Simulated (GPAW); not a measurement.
**Screening of a field by 1T-NbSSe monolayer**

Aim: the dipole that a field along the normal induces in 1T-NbSSe monolayer.

Calculated with GPAW 26.7.0; GPAW, PAW setups; layer in a repeated cell with vacuum, relaxation of atoms and in-plane cell, in the first sound run; inputs show where later runs differ.

## (1) Set-up

The cell holds 3 atoms: 1 Se, 1 Nb and 1 S. Its edges and angles: a = 3.405 Å, b = 3.405 Å, c = 19.463 Å, α = 90.0°, β = 90.0°, γ = 120.0°. Vacuum lies along c.

Coordinates:

```cif
data_structure
_symmetry_space_group_name_H-M 'P 1'
_symmetry_Int_Tables_number 1
_cell_length_a 3.4050
_cell_length_b 3.4050
_cell_length_c 19.4628
_cell_angle_alpha 90.000
_cell_angle_beta 90.000
_cell_angle_gamma 120.000
_cell_volume 195.42
loop_
_atom_site_label
_atom_site_type_symbol
_atom_site_fract_x
_atom_site_fract_y
_atom_site_fract_z
_atom_site_occupancy
Se1 Se 0.66667 0.33333 0.41104 1
Nb2 Nb 0.00000 0.00000 0.50583 1
S3 S 0.33333 0.66667 0.58896 1
```

## (2) Relaxing the atoms

The atoms are relaxed first, since the surface dipole, and with it the work function, follows the positions of the outer layers.

The input, run.py:

```python
import json
import numpy as np
from ase import Atoms
from ase.filters import FrechetCellFilter
from ase.optimize import BFGS
from gpaw import GPAW, PW

slab = Atoms(
    ['Se', 'Nb', 'S'],
    positions=[
        [1.70250, 0.98294, 8.00000],
        [0.00000, 0.00000, 9.84492],
        [-0.00000, 1.96588, 11.46277]],
    cell=[[3.405, 0.0, 0.0], [-1.7025, 2.94882, 0.0], [0.0, 0.0, 19.4628]],
    pbc=[True, True, True])

slab.calc = GPAW(mode=PW(600), xc='PBE', kpts={'size': (9, 9, 1), 'gamma': True},
                 occupations={'name': 'fermi-dirac', 'width': 0.05}, nbands='160%',
                 convergence={'density': 1e-05}, maxiter=200,
                 symmetry={'tolerance': 1e-3}, txt='slab.txt')
result = {}
# The in-plane cell is free; stress needs a cell that repeats along all three vectors
path = []
opt = BFGS(FrechetCellFilter(slab, mask=[1, 1, 0, 0, 0, 1]), maxstep=0.2)
opt.attach(lambda: path.append((slab.get_potential_energy(), slab.positions.tolist(), slab.get_forces().tolist())))
result['relaxed'] = bool(opt.run(fmax=0.02, steps=45))
result['path'] = path
result['cell'] = slab.cell.tolist()
print('in-plane lattice', slab.cell.cellpar().round(4)[[0, 1, 5]])
energy = slab.get_potential_energy()
fermi = slab.calc.get_fermi_level()
v = slab.calc.get_electrostatic_potential().mean((0, 1)) - fermi
n = slab.calc.get_pseudo_density().mean((0, 1))
L = slab.cell[2, 2]
z = np.arange(len(v)) * L / len(v)
low, high = slab.positions[:, 2].min(), slab.positions[:, 2].max()
below, above = np.interp([low - 5.8, high + 5.8], z, v)
slopes = [np.interp(x, z, np.gradient(v, z)) for x in (low - 5.8, high + 5.8)]
eps = np.array([[slab.calc.get_eigenvalues(k, s) for k in range(len(slab.calc.get_ibz_k_points()))]
                for s in range(slab.calc.get_number_of_spins())]) - fermi
top, bottom = eps[eps < 0].max(), eps[eps > 0].min()
dipole = slab.get_dipole_moment()[2]
print(f'energy {energy:.4f} eV, Fermi level {fermi:.4f} eV, dipole {dipole:.5f} e A')
print(f'potential 5.8 A off the faces, from the Fermi level: lower {below:.4f} eV, upper {above:.4f} eV')
print(f'slope of the potential there: lower {slopes[0]:.5f}, upper {slopes[1]:.5f} eV/A')
print(f'nearest levels on the mesh: {top:.4f} and {bottom:.4f} eV')
print('magnetic moment', round(slab.get_magnetic_moment(), 3))
result.update(energy=energy, fermi=fermi, dipole=dipole, below=below, above=above, slopes=slopes, edges=[top, bottom],
              z=z.tolist(), v=v.tolist(), n=n.tolist(), positions=slab.positions.tolist(),
              forces=slab.get_forces(apply_constraint=False).tolist(), moments=slab.get_magnetic_moments().tolist())
json.dump(result, open('result.json', 'w'))
```

Started as:

```console
> OMP_NUM_THREADS=1 OPENBLAS_NUM_THREADS=1 python run.py
```

The log of the run:

```text
Step          Energy          fmax
BFGS:    0      -20.559109        1.408395
BFGS:    1      -20.616095        1.143846
BFGS:    2      -20.709988        0.404146
BFGS:    3      -20.714700        0.269953
BFGS:    4      -20.719058        0.177474
BFGS:    5      -20.727594        0.202139
BFGS:    6      -20.730789        0.121508
BFGS:    7      -20.731526        0.045705
BFGS:    8      -20.731580        0.021202
BFGS:    9      -20.731586        0.005793
in-plane lattice [  3.4308   3.4308 120.    ]
energy -20.7207 eV, Fermi level -1.2060 eV, dipole -0.03039 e A
potential 5.8 A off the faces, from the Fermi level: lower 5.0787 eV, upper 5.2082 eV
slope of the potential there: lower -0.02780, upper -0.02776 eV/A
nearest levels on the mesh: -0.0295 and 0.0157 eV
magnetic moment 0.0
```

Wall time 3.2 min (1 thread of Arm Neoverse V2, shared host); peak memory 0.33 GiB.

Numbers from this step:

* dipole along the normal: -0.03039 e·Å
* levels nearest the Fermi level on the mesh: -0.02949, 0.01565 eV from the Fermi level

Electrostatic potential energy of an electron (without an applied field's), less the Fermi level, planar mean against z:

z (Å), electrostatic potential energy of an electron (without an applied field's), less the Fermi level, planar mean (eV) and a bar from the least value:
```
        0        5.1 ##############################
        1        5.1 ##############################
        2        5.1 ##############################
        3        5.1 ##############################
        4        5.0 ##############################
        5        5.0 ##############################
        6        4.9 ##############################
        7        3.3 ###########################
        8      -17.0 ##
        9       -4.9 #################
       10      -18.3 
       11      -10.2 ##########
       12        0.1 #######################
       13        5.1 ##############################
       14        5.3 ##############################
       15        5.3 ##############################
       16        5.2 ##############################
       17        5.2 ##############################
       18        5.2 ##############################
       19        5.2 ##############################
```

Pseudo valence density, planar mean against z:

z (Å), pseudo valence density, planar mean (e/Å³) and a bar:
```
      4.5       0.00 
      5.0       0.00 
      5.5       0.00 
      6.0       0.00 
      6.5       0.02 #
      7.0       0.08 ##
      7.5       0.28 ########
      8.0       0.25 #######
      8.5       0.42 ############
      9.0       0.39 ###########
      9.5       0.78 ######################
     10.0       1.06 ##############################
     10.5       0.50 ##############
     11.0       0.45 #############
     11.5       0.36 ##########
     12.0       0.24 #######
     12.5       0.06 ##
     13.0       0.01 
     13.5       0.00 
     14.0       0.00 
     14.5       0.00
```

The relaxation lowered the energy of the cell by 0.173 eV (energies extrapolated to zero smearing; the optimiser's log prints free energies). The largest force left on a free atom is 0.0058 eV/Å.

## (3) The slab's potential

With the geometry fixed, the planar mean of the potential gives the vacuum level on each side.

This step: GPAW, PAW setups; slab in vacuum (GPAW 26.7.0).

The cell differs from the one that the last finished run ended in (c 19.463 → 19.203 Å).

Changes to run.py since step 2:

```diff
@@ -3,4 +3,2 @@
 from ase import Atoms
-from ase.filters import FrechetCellFilter
-from ase.optimize import BFGS
 from gpaw import GPAW, PW
@@ -10,21 +8,14 @@
     positions=[
-        [1.70250, 0.98294, 8.00000],
-        [0.00000, 0.00000, 9.84492],
-        [-0.00000, 1.96588, 11.46277]],
-    cell=[[3.405, 0.0, 0.0], [-1.7025, 2.94882, 0.0], [0.0, 0.0, 19.4628]],
-    pbc=[True, True, True])
+        [1.71539, 0.99038, 8.00000],
+        [0.00000, -0.00000, 9.71232],
+        [0.00000, 1.98077, 11.20305]],
+    cell=[[3.43078, 0.0, 0.0], [-1.71539, 2.97115, 0.0], [0.0, 0.0, 19.203]],
+    pbc=[True, True, False])
 
-slab.calc = GPAW(mode=PW(600), xc='PBE', kpts={'size': (9, 9, 1), 'gamma': True},
+slab.calc = GPAW(mode=PW(400), xc='PBE', kpts={'size': (9, 9, 1), 'gamma': True},
                  occupations={'name': 'fermi-dirac', 'width': 0.05}, nbands='160%',
                  convergence={'density': 1e-05}, maxiter=200,
+                 poissonsolver={'dipolelayer': 'xy'},
                  symmetry={'tolerance': 1e-3}, txt='slab.txt')
 result = {}
-# The in-plane cell is free; stress needs a cell that repeats along all three vectors
-path = []
-opt = BFGS(FrechetCellFilter(slab, mask=[1, 1, 0, 0, 0, 1]), maxstep=0.2)
-opt.attach(lambda: path.append((slab.get_potential_energy(), slab.positions.tolist(), slab.get_forces().tolist())))
-result['relaxed'] = bool(opt.run(fmax=0.02, steps=45))
-result['path'] = path
-result['cell'] = slab.cell.tolist()
-print('in-plane lattice', slab.cell.cellpar().round(4)[[0, 1, 5]])
 energy = slab.get_potential_energy()
```

The log of the run:

```text
energy -20.6866 eV, Fermi level -1.1551 eV, dipole -0.02218 e A
potential 5.8 A off the faces, from the Fermi level: lower 4.9493 eV, upper 5.3444 eV
slope of the potential there: lower -0.00002, upper 0.00004 eV/A
nearest levels on the mesh: -0.0299 and 0.0156 eV
magnetic moment 0.0
```

It took 12 s on 1 thread; peak memory 0.18 GiB.

This step gave:

| Property | Result |
| --- | --- |
| dipole along the normal | -0.02218 e·Å |
| levels nearest the Fermi level on the mesh | -0.02993, 0.01564 eV from the Fermi level |
| upper work function | 5.344 eV |
| lower work function | 4.949 eV |

Electrostatic potential energy of an electron (without an applied field's), less the Fermi level, planar mean against z:

```csv
z (Å),"electrostatic potential energy of an electron (without an applied field's), less the Fermi level, planar mean (eV)"
0,5.15
1,4.95
2,4.95
3,4.95
4,4.95
5,4.94
6,4.83
7,2.46
8,-18.7
9,-6.19
10,-15.6
11,-13.3
12,1.82
13,5.20
14,5.34
15,5.34
16,5.34
17,5.34
18,5.34
19,5.26
```

The pseudo valence density, planar mean by z:

z (Å), pseudo valence density, planar mean (e/Å³) and a bar:
```
        4       0.00 
        5       0.00 
        6       0.01 
        7       0.12 ####
        8       0.24 ########
        9       0.42 ##############
       10       0.88 ##############################
       11       0.42 ##############
       12       0.18 ######
       13       0.01 
       14       0.00 
       15       0.00
```

The potential is flat to 4.0e-5 eV/Å where it is read, so the vacuum is wide enough.

## (4) In a field

A uniform field along the normal polarises the slab; the atoms stay fixed, so this is the electronic response alone.

Changes to run.py since step 3:

```diff
@@ -4,2 +4,3 @@
 from gpaw import GPAW, PW
+from gpaw.external import ConstantElectricField
 
@@ -18,2 +19,3 @@
                  poissonsolver={'dipolelayer': 'xy'},
+                 external=ConstantElectricField(-0.2, [0, 0, 1]),
                  symmetry={'tolerance': 1e-3}, txt='slab.txt')
```

The log of the run:

```text
energy -20.6970 eV, Fermi level -1.1470 eV, dipole -0.08143 e A
potential 5.8 A off the faces, from the Fermi level: lower 4.4123 eV, upper 5.8577 eV
slope of the potential there: lower -0.00001, upper 0.00005 eV/A
nearest levels on the mesh: -0.0286 and 0.0158 eV
magnetic moment 0.0
```

The job ended after 35 s (1 thread; peak memory 0.25 GiB).

This step gave:

```yaml
dipole_along_the_normal: -0.08143 e·Å
levels_nearest_the_fermi_level_on_the_mesh: -0.02862, 0.01585 eV from the Fermi level
potential_below_the_slab_the_applied_field_s_own_ramp_left_out: 4.412 eV from the Fermi level
potential_above_the_slab_the_applied_field_s_own_ramp_left_out: 5.858 eV from the Fermi level
```

Table of electrostatic potential energy of an electron (without an applied field's), less the Fermi level, planar mean by z:

```csv
z (Å),"electrostatic potential energy of an electron (without an applied field's), less the Fermi level, planar mean (eV)"
0.0,5.14
0.5,4.41
1.0,4.41
1.5,4.41
2.0,4.41
2.5,4.41
3.0,4.41
3.5,4.41
4.0,4.41
4.5,4.41
5.0,4.41
5.5,4.39
6.0,4.30
6.5,3.90
7.0,1.99
7.5,-5.87
8.0,-19.0
8.5,-7.84
9.0,-6.30
9.5,-17.3
10.0,-15.6
10.5,-6.38
11.0,-13.0
11.5,-8.63
12.0,2.26
12.5,5.12
13.0,5.71
13.5,5.82
14.0,5.85
14.5,5.86
15.0,5.86
15.5,5.86
16.0,5.86
16.5,5.86
17.0,5.86
17.5,5.86
18.0,5.86
18.5,5.86
19.0,5.55
```

The dipole is now -0.0814 e Å, against -0.022 in the run without a field.

## (5) Field on

Changes to run.py since step 4:

```diff
@@ -19,3 +19,3 @@
                  poissonsolver={'dipolelayer': 'xy'},
-                 external=ConstantElectricField(-0.2, [0, 0, 1]),
+                 external=ConstantElectricField(-0.1, [0, 0, 1]),
                  symmetry={'tolerance': 1e-3}, txt='slab.txt')
```

The log of the run:

```text
energy -20.6903 eV, Fermi level -1.1507 eV, dipole -0.05185 e A
potential 5.8 A off the faces, from the Fermi level: lower 4.6802 eV, upper 5.6005 eV
slope of the potential there: lower -0.00001, upper 0.00004 eV/A
nearest levels on the mesh: -0.0293 and 0.0157 eV
magnetic moment 0.0
```

Wall time 35 s (1 thread); peak memory 0.26 GiB.

This step gave:

| Item | Value |
| --- | --- |
| dipole along the normal | -0.05185 e·Å |
| levels nearest the Fermi level on the mesh | -0.02926, 0.01574 eV from the Fermi level |
| potential below the slab, the applied field's own ramp left out | 4.680 eV from the Fermi level |
| potential above the slab, the applied field's own ramp left out | 5.601 eV from the Fermi level |

Electrostatic potential energy of an electron (without an applied field's), less the Fermi level, planar mean against z:

```csv
z (Å),"electrostatic potential energy of an electron (without an applied field's), less the Fermi level, planar mean (eV)"
0.0,5.14
0.5,4.68
1.0,4.68
1.5,4.68
2.0,4.68
2.5,4.68
3.0,4.68
3.5,4.68
4.0,4.68
4.5,4.68
5.0,4.67
5.5,4.65
6.0,4.56
6.5,4.15
7.0,2.22
7.5,-5.67
8.0,-18.9
8.5,-7.73
9.0,-6.24
9.5,-17.3
10.0,-15.6
10.5,-6.47
11.0,-13.1
11.5,-8.81
12.0,2.04
12.5,4.88
13.0,5.45
13.5,5.57
14.0,5.59
14.5,5.60
15.0,5.60
15.5,5.60
16.0,5.60
16.5,5.60
17.0,5.60
17.5,5.60
18.0,5.60
18.5,5.60
19.0,5.40
```

The dipole is now -0.0518 e Å, against -0.022 in the run without a field.

## (6) Field on

Changes to run.py since step 5:

```diff
@@ -19,3 +19,3 @@
                  poissonsolver={'dipolelayer': 'xy'},
-                 external=ConstantElectricField(-0.1, [0, 0, 1]),
+                 external=ConstantElectricField(-0.05, [0, 0, 1]),
                  symmetry={'tolerance': 1e-3}, txt='slab.txt')
```

The log of the run:

```text
energy -20.6881 eV, Fermi level -1.1528 eV, dipole -0.03705 e A
potential 5.8 A off the faces, from the Fermi level: lower 4.8146 eV, upper 5.4723 eV
slope of the potential there: lower -0.00002, upper 0.00004 eV/A
nearest levels on the mesh: -0.0296 and 0.0157 eV
magnetic moment 0.0
```

Wall time 35 s (1 thread); peak memory 0.25 GiB.

## (7) In a field

Changes to run.py since step 6:

```diff
@@ -19,3 +19,3 @@
                  poissonsolver={'dipolelayer': 'xy'},
-                 external=ConstantElectricField(-0.05, [0, 0, 1]),
+                 external=ConstantElectricField(0.05, [0, 0, 1]),
                  symmetry={'tolerance': 1e-3}, txt='slab.txt')
```

The log of the run:

```text
energy -20.6859 eV, Fermi level -1.1577 eV, dipole -0.00746 e A
potential 5.8 A off the faces, from the Fermi level: lower 5.0844 eV, upper 5.2168 eV
slope of the potential there: lower -0.00002, upper 0.00004 eV/A
nearest levels on the mesh: -0.0303 and 0.0156 eV
magnetic moment 0.0
```

Elapsed: 35 s, on 1 thread; peak memory 0.25 GiB.

Table of electrostatic potential energy of an electron (without an applied field's), less the Fermi level, planar mean by z:

z (Å), electrostatic potential energy of an electron (without an applied field's), less the Fermi level, planar mean (eV) and a bar from the least value:
```
      0.0        5.2 ##############################
      0.5        5.1 ##############################
      1.0        5.1 ##############################
      1.5        5.1 ##############################
      2.0        5.1 ##############################
      2.5        5.1 ##############################
      3.0        5.1 ##############################
      3.5        5.1 ##############################
      4.0        5.1 ##############################
      4.5        5.1 ##############################
      5.0        5.1 ##############################
      5.5        5.1 ##############################
      6.0        5.0 ##############################
      6.5        4.5 #############################
      7.0        2.6 ###########################
      7.5       -5.4 #################
      8.0      -18.6 
      8.5       -7.6 ##############
      9.0       -6.2 ################
      9.5      -17.3 ##
     10.0      -15.6 ####
     10.5       -6.6 ###############
     11.0      -13.3 #######
     11.5       -9.1 ############
     12.0        1.7 ##########################
     12.5        4.5 #############################
     13.0        5.1 ##############################
     13.5        5.2 ##############################
     14.0        5.2 ##############################
     14.5        5.2 ##############################
     15.0        5.2 ##############################
     15.5        5.2 ##############################
     16.0        5.2 ##############################
     16.5        5.2 ##############################
     17.0        5.2 ##############################
     17.5        5.2 ##############################
     18.0        5.2 ##############################
     18.5        5.2 ##############################
     19.0        5.2 ##############################
```

## (8) In a field

Changes to run.py since step 7:

```diff
@@ -19,3 +19,3 @@
                  poissonsolver={'dipolelayer': 'xy'},
-                 external=ConstantElectricField(0.05, [0, 0, 1]),
+                 external=ConstantElectricField(0.1, [0, 0, 1]),
                  symmetry={'tolerance': 1e-3}, txt='slab.txt')
```

The log of the run:

```text
energy -20.6859 eV, Fermi level -1.1604 eV, dipole 0.00734 e A
potential 5.8 A off the faces, from the Fermi level: lower 5.2197 eV, upper 5.0894 eV
slope of the potential there: lower -0.00002, upper 0.00004 eV/A
nearest levels on the mesh: -0.0307 and 0.0155 eV
magnetic moment 0.0
```

It took 35 s on 1 thread; peak memory 0.26 GiB.

The dipole is now 0.00734 e Å, against -0.022 in the run without a field.

## (9) Field on

Changes to run.py since step 8:

```diff
@@ -19,3 +19,3 @@
                  poissonsolver={'dipolelayer': 'xy'},
-                 external=ConstantElectricField(0.1, [0, 0, 1]),
+                 external=ConstantElectricField(0.2, [0, 0, 1]),
                  symmetry={'tolerance': 1e-3}, txt='slab.txt')
```

The log of the run:

```text
energy -20.6881 eV, Fermi level -1.1664 eV, dipole 0.03696 e A
potential 5.8 A off the faces, from the Fermi level: lower 5.4915 eV, upper 4.8352 eV
slope of the potential there: lower -0.00003, upper 0.00004 eV/A
nearest levels on the mesh: -0.0315 and 0.0154 eV
magnetic moment 0.0
```

Wall time 35 s (1 thread); peak memory 0.25 GiB.

The dipole is now 0.0370 e Å, against -0.022 in the run without a field.

(Part 1 of 2 ends here.)

[Logs are printed without paths, hosts, clocks, repeated set-up lines and the standing remarks that a program may print on its own settings, such as how far it seeks lower states.]

[Hosts, paths, dates, database ids (printed as entryN), source tags and the programs' standing remarks are cut or masked in the printed files.]
